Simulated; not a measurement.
# SnSe2/ZrS2: band offsets and transmission through a thin layer, part 5 of 5

Aim: the band alignment of SnSe2/ZrS2 and what a thin layer of the second crystal passes. The lead is SnSe2 1T layers and the layer set into it ZrS2 1T layers, on a common net of side 3.84 Å (+0.0 % and +4.6 % against typed lattice constants near PBE's). Layer spacings come from each crystal relaxed along the normal on that net, and the joins take the mean spacing. The first steps treat the bulk crystals alone. r2SCAN has lattice constants of its own, so the true strain differs.

r2SCAN+D3(BJ) DFT, plane waves, PAW files (the session's first sound run).

So far. Step 10 (Relaxation): The largest force component on a free atom ends at 0.021 eV/Å. Step 11 (T(E) with relaxed joins, stack SnSe2 12 / ZrS2 6 …): At the listed wavevectors the lead's channels close after -0.56 eV and open again at +0.46 eV (grid energies). At +0.66 eV, 0.2 eV over the upper of these grid energies, the mean transmission is 0.024, and at -0.76 eV it is 0.34. In the worse lead the potential repeats within 12 meV, which the program lets pass.

### 12. A repeat with changed settings

This step: r2SCAN DFT, plane waves, PAW files; ballistic transmission by layer matching, the first crystal as both leads; changed: hamiltonian.hubbard = {"sites": [{"species": "Zr", "l": "d", "u_eff": 6.0}], "double_counting": "fll"}, hamiltonian.dispersion = "d3bj", basis.ecutwfc = "700 eV".

System of this step: SnSe2 (12) / ZrS2 (3). The cell holds 15 atoms: 8 Se, 4 Sn, 2 S and 1 Zr. Cell: a = 3.840 Å, b = 3.840 Å, c = 30.505 Å, α = 90.0°, β = 90.0°, γ = 120.0°. Regions: 0: SnSe2, 12 atoms (8 Se and 4 Sn); 1: ZrS2, 3 atoms (2 S and 1 Zr). The structure's axis is c.

This run repeats an earlier one, its twin (the barrier run, SnSe2 12 / ZrS2 3), with four settings changed (hamiltonian.hubbard.sites, hamiltonian.hubbard.double_counting, hamiltonian.dispersion, basis.ecutwfc; files written aside). It is meant to test how the run responds to these settings. Where the input is shown as a difference, that is against the step before, not the twin.

Input file input.yaml:

```yaml
crystal:
  lattice:
    - [3.84, 0.0, 0.0]
    - [-1.92, 3.3255375505, 0.0]
    - [0.0, 0.0, 30.5050224862]
  atoms:
    - { symbol: Se, position: [0.3333333333, 0.6666666667, 0.0] }
    - { symbol: Sn, position: [0.0, 0.0, 0.0514093842] }
    - { symbol: Se, position: [0.6666666667, 0.3333333333, 0.1028187684] }
    - { symbol: Se, position: [0.3333333333, 0.6666666667, 0.2032077328] }
    - { symbol: Sn, position: [0.0, 0.0, 0.254617117] }
    - { symbol: Se, position: [0.6666666667, 0.3333333333, 0.3060265012] }
    - { symbol: Se, position: [0.3333333333, 0.6666666667, 0.4064154655] }
    - { symbol: Sn, position: [0.0, 0.0, 0.4578248497] }
    - { symbol: Se, position: [0.6666666667, 0.3333333333, 0.509234234] }
    - { symbol: Se, position: [0.3333333333, 0.6666666667, 0.6096231983] }
    - { symbol: Sn, position: [0.0, 0.0, 0.6610325825] }
    - { symbol: Se, position: [0.6666666667, 0.3333333333, 0.7124419667] }
    - { symbol: S, position: [0.3333333333, 0.6666666667, 0.8116497104] }
    - { symbol: Zr, position: [0.0, 0.0, 0.8562209834] }
    - { symbol: S, position: [0.6666666667, 0.3333333333, 0.9007922564] }
kpoints:
  mp_grid: { grid: [8, 8, 1] }
scf:
  occupations: { method: fermi_dirac, width: 0.02585 }
  max_iter: 120
hamiltonian:
  xc: r2scan
  hubbard: { sites: [{ species: Zr, l: d, u_eff: 6.0 }], double_counting: fll }
  dispersion: d3bj
output:
  eigenvalues: true
  transmission:
    leads: [[4, 7]]
    kpoints: [[0.0, 0.0], [0.0, 0.4557]]
    e_range: [-1.94, 2.46]
    de: 0.06
  write_potential: true
  write_density: true
  volumetric_format: npy
basis:
  ecutwfc: "700 eV"
```

The run is started by

```
> dft run input.yaml --threads 4 --pin off --max-ram 8192MiB --backend cpu --events-out ev --progress --plain --runs-dir out
```

Numbers of over 12 decimals in the logs are rounded to 6 here.

Log:

```text
Warning: the engine holds no damping parameters fitted to this dispersion correction and functional, so the run takes those fitted to r2scan beside the three-body term, which d3bj leaves out (hamiltonian.dispersion, under Limitations)
Se: projections on atomic orbitals take those of the free atom [Ar] 3d10 4s2 4p4, of charge +0.00 (hamiltonian.pseudopotentials.projection_atoms); the dataset's partial waves leave at most 2.3e-6 of an orbital's norm unspanned inside its sphere
Sn: projections on atomic orbitals take those of the free atom [Kr] 4d10 5s2 5p2, of charge +0.00 (hamiltonian.pseudopotentials.projection_atoms); the dataset's partial waves leave at most 5.0e-6 of an orbital's norm unspanned inside its sphere
S: projections on atomic orbitals take those of the free atom [Ne] 3s2 3p4, of charge +0.00 (hamiltonian.pseudopotentials.projection_atoms); the dataset's partial waves leave at most 1.6e-7 of an orbital's norm unspanned inside its sphere
Zr: projections on atomic orbitals take those of the free atom [Ar 3d10] 4s2 4p6 4d2 5s2, of charge +0.00 (hamiltonian.pseudopotentials.projection_atoms); the dataset's partial waves leave at most 4.4e-6 of an orbital's norm unspanned inside its sphere
Engine: dft, x86_64-unknown-linux-gnu
Pseudopotentials: kind: paw
Pseudopotential: Se, paw, valence charge 16, recommended cutoff 500 eV (meta_gga), Se.paw
Pseudopotential: Sn, paw, valence charge 14, recommended cutoff 500 eV (meta_gga), Sn.paw
Pseudopotential: S, paw, valence charge 6, recommended cutoff 500 eV (meta_gga), S.paw
Pseudopotential: Zr, paw, valence charge 12, recommended cutoff 500 eV (meta_gga), Zr.paw
Functional definition: r2SCAN
  parameter k0 = 0.174
  parameter k1 = 0.065
  parameter a1 = 4.9479
  exchange = r2scan_x(k0 = k0, k1 = k1, a1 = a1)
  correlation = r2scan_c
Crystal: 15 atoms, lattice volume = 389.551 Å³
Basis set: ecut = 700 eV, 16397 PW (Γ), exchange–correlation on 144×144×1080 points (64 copies of the dense FFT grid, shifted against one another)
Bands: 125, of which v1, the nominal top of the filled ones, is band 104 counted from 1 (103 counted from 0)
Symmetry: 12 space group operations
Space group: P-3m1 (ITA 164), of the structure as read, at distance tolerance 7.3e-5 Å
k-points: 10 of 64
Non-local potential: Se, projectors of the file, l = 0: 2, l = 1: 2, l = 2: 3, l = 3: 1
Non-local potential: Sn, projectors of the file, l = 0: 2, l = 1: 2, l = 2: 2, l = 3: 2
Non-local potential: S, projectors of the file, l = 0: 2, l = 1: 2, l = 2: 2
Non-local potential: Zr, projectors of the file, l = 0: 3, l = 1: 2, l = 2: 2, l = 3: 2
PAW form: soft (Blöchl's): semilocal exchange-correlation on the pseudo side does not see the compensation charge
[...]
SCF iter   5: F=—  HF=-73994.068730 eV  |F-HF|=—  |Δ(HF+E_count)|=   2.52e-3  Δρ=8.91e-4  dr2=5.33e-3  dr2_τ=1.95e-4  ethr=4.68e-5  ⟨swp⟩=2.4  Hψ=1367  notcnv=0  defer=148
SCF iter   6: F=—  HF=-73994.068997 eV  |F-HF|=—  |Δ(HF+E_count)|=   2.67e-4  Δρ=3.22e-4  dr2=9.61e-4  dr2_τ=2.01e-5  ethr=2.56e-6  ⟨swp⟩=2.0  Hψ=2390  notcnv=0  defer=148
SCF iter   7: F=—  HF=-73994.069125 eV  |F-HF|=—  |Δ(HF+E_count)|=   1.28e-4  Δρ=1.48e-4  dr2=3.35e-4  dr2_τ=8.03e-6  ethr=4.62e-7  ⟨swp⟩=2.0  Hψ=2129  notcnv=0  defer=148
SCF iter   8: F=—  HF=-73994.069140 eV  |F-HF|=—  |Δ(HF+E_count)|=   1.46e-5  Δρ=5.19e-5  dr2=1.66e-5  dr2_τ=6.78e-7  ethr=1.61e-7  ⟨swp⟩=2.0  Hψ=1281  notcnv=0  defer=148
SCF iter   9: F=—  HF=-73994.069058 eV  |F-HF|=—  |Δ(HF+E_count)|=   8.16e-5  Δρ=2.12e-5  dr2=2.35e-6  dr2_τ=7.16e-8  ethr=7.98e-9  ⟨swp⟩=2.1  Hψ=2131  notcnv=0  defer=148
SCF iter  10: F=—  HF=-73994.069060 eV  |F-HF|=—  |Δ(HF+E_count)|=   2.11e-6  Δρ=6.55e-6  dr2=2.55e-7  dr2_τ=5.87e-9  ethr=1.13e-9  ⟨swp⟩=2.0  Hψ=1738  notcnv=0  defer=148
SCF iter  11: F=-73994.069061 eV  HF=-73994.069061 eV  |F-HF|=1.95e-9  |Δ(HF+E_count)|=   2.15e-7  Δρ=1.53e-6  dr2=1.53e-8  dr2_τ=3.85e-10  ethr=4.81e-11  ⟨swp⟩=10.6  Hψ=5634  notcnv=0
SCF 1 converged in 11 iterations: F = -73994.069061 eV  dr2 = 1.53e-8
[...]
SCF converged after 11 iterations
Free energy (F): -73994.069061 eV
Harris-Foulkes:  -73994.069061 eV  (|F-HF|=1.95e-9)
Internal energy: -73994.069061 eV  (E = F + TS)
E sigma→0 (E₀):  -73994.069061 eV
Fermi energy:    7.835888 eV
--- Per-component energies (eV) ---
  E_band       = -3849.017770
  E_kinetic    = 2242.335676
  E_local      = -34525.891511  (includes V_loc(G=0)·N_el)
  E_nonlocal   = -4755.898140
  E_hartree    = 17340.030306
  E_xc         = -2618.873802
  E_vxc        = -1656.178534  (∫ρ·V_xc dr)
  E_hubbard    = 4.519381  (on-site DFT+U / exact-exchange correction)
  E_vhub       = 2.662280  (the Hubbard potential's part of the band-sum identity)
  E_paw        = -36248.056364  (= ΣΔE_a)
  E_vpaw       = 76.018090  (= ΣTr[D̂ρ^β])
  E_aug_tail   = -0.000470  (compensation charges beyond the density's cutoff)
  E_vtau       = 87.875468  (kinetic-family band-sum trace: ∫τ·v_τ [+ j·A + Jᵃ·Aᵃ] dr)
  E_ewald      = -15418.226187
  E_disp       = -2.446792  (pairwise vdW)
  E_core_change = -11.561158  (= ΣΔE_core)
  E_smearing   = -0.000000  (= −TS)
  E_closure    = 0.000000  (closes the sum)
  Σ components = -73994.069061   (vs F -73994.069061, Δ=0.00e0)
--- Band table (eV; the first three rows and the last of 10) ---
  k-point 0: bands = [... 100 lower, 7.1286, 7.1670, 7.1670, 7.2494, 8.9010, 9.3696, 9.6891, 9.9113, ... 17 higher]
  k-point 1: bands = [... 100 lower, 7.1664, 7.2377, 7.2851, 7.2859, 9.7101, 9.7905, 9.8958, 9.9495, ... 17 higher]
  k-point 2: bands = [... 100 lower, 7.0650, 7.1401, 7.1586, 7.2388, 9.1546, 9.3201, 9.5261, 9.6835, ... 17 higher]
  k-point 9: bands = [... 100 lower, 6.5669, 6.6541, 6.8272, 6.9327, 9.0374, 9.2572, 9.5162, 9.7392, ... 17 higher]
Occupation matrices written to <dir>
Error: transmission: the Hubbard projectors reach 10.1 Å along the current, further than the layers of crystal 0 that repeat its middle period. If it is a lead, lay that much of it and a period more on either side. If it is a film or a barrier, name the leads in `output.transmission.leads`
```

The job ended after 19 s (4 threads of Intel Xeon 6975P-C (Granite Rapids), shared host; peak memory 4.2 GiB).

The run ended with an error after its SCF cycle had converged; no result of it is taken.

The program's message: “Error: transmission: the Hubbard projectors reach 10.1 Å along the current, further than the layers of crystal 0 that repeat its middle period. If it is a lead, lay that much of it and a period more o …”

### 13. A check of the settings

This step: r2SCAN DFT, plane waves, PAW files; ballistic transmission by layer matching, the first crystal as both leads; changed: output.transmission.e_range = [-80, 80], output.transmission.de = 5.

This run repeats an earlier one, its twin (the barrier run, SnSe2 12 / ZrS2 3), with two settings changed (output.transmission.e_range, output.transmission.de; files written aside). The setting was drawn as a possible misstep, on purpose. Where the input is shown as a difference, that is against the step before, not the twin.

input.yaml, as its differences from that of step 12:

```diff
@@ -28,4 +28,2 @@
   xc: r2scan
-  hubbard: { sites: [{ species: Zr, l: d, u_eff: 6.0 }], double_counting: fll }
-  dispersion: d3bj
 output:
@@ -35,4 +33,4 @@
     kpoints: [[0.0, 0.0], [0.0, 0.4557]]
-    e_range: [-1.94, 2.46]
-    de: 0.06
+    e_range: [-80, 80]
+    de: 5
   write_potential: true
@@ -40,3 +38 @@
   volumetric_format: npy
-basis:
-  ecutwfc: "700 eV"
```

Log:

```text
Error: inconsistent input (output.transmission.e_range, basis.ecutwfc): energies over 62 eV from the Fermi level are not served at this cutoff: ask for nearer ones, or raise it
```

Run time: 0.11 s. Hardware: 4 threads; peak memory 0.12 GiB.

The program refused the input before any cycle.

The program's message: “Error: inconsistent input (output.transmission.e_range, basis.ecutwfc): energies over 62 eV from the Fermi level are not served at this cutoff: ask for nearer ones, or raise it”

The change that led to it: output.transmission.e_range = [-80, 80] and output.transmission.de = 5.

### 14. Results

* valence-band offset (barrier less lead): -0.236 eV
* conduction-band offset (barrier less lead): 0.238 eV

In words: On joins as laid the valence offset is -0.24 eV and the conduction offset +0.24 eV. The second crystal's gap straddles the lead's (type I), so it is a barrier for electrons and for holes. The offsets join the lowest edges, whatever their valley, so carriers of one wavevector can meet a higher barrier. r2SCAN still narrows gaps, if less than LDA and GGA do, and that error enters the offsets. The transmission is the mean over the listed wavevectors alone, without spin-orbit coupling.

[Logs are printed without paths, hosts, clocks, repeated set-up lines and the standing remarks that a program may print on its own settings, such as how far it seeks lower states.]

[Hosts, paths, dates, database ids (printed as entryN), source tags and the programs' standing remarks are cut or masked in the printed files.]
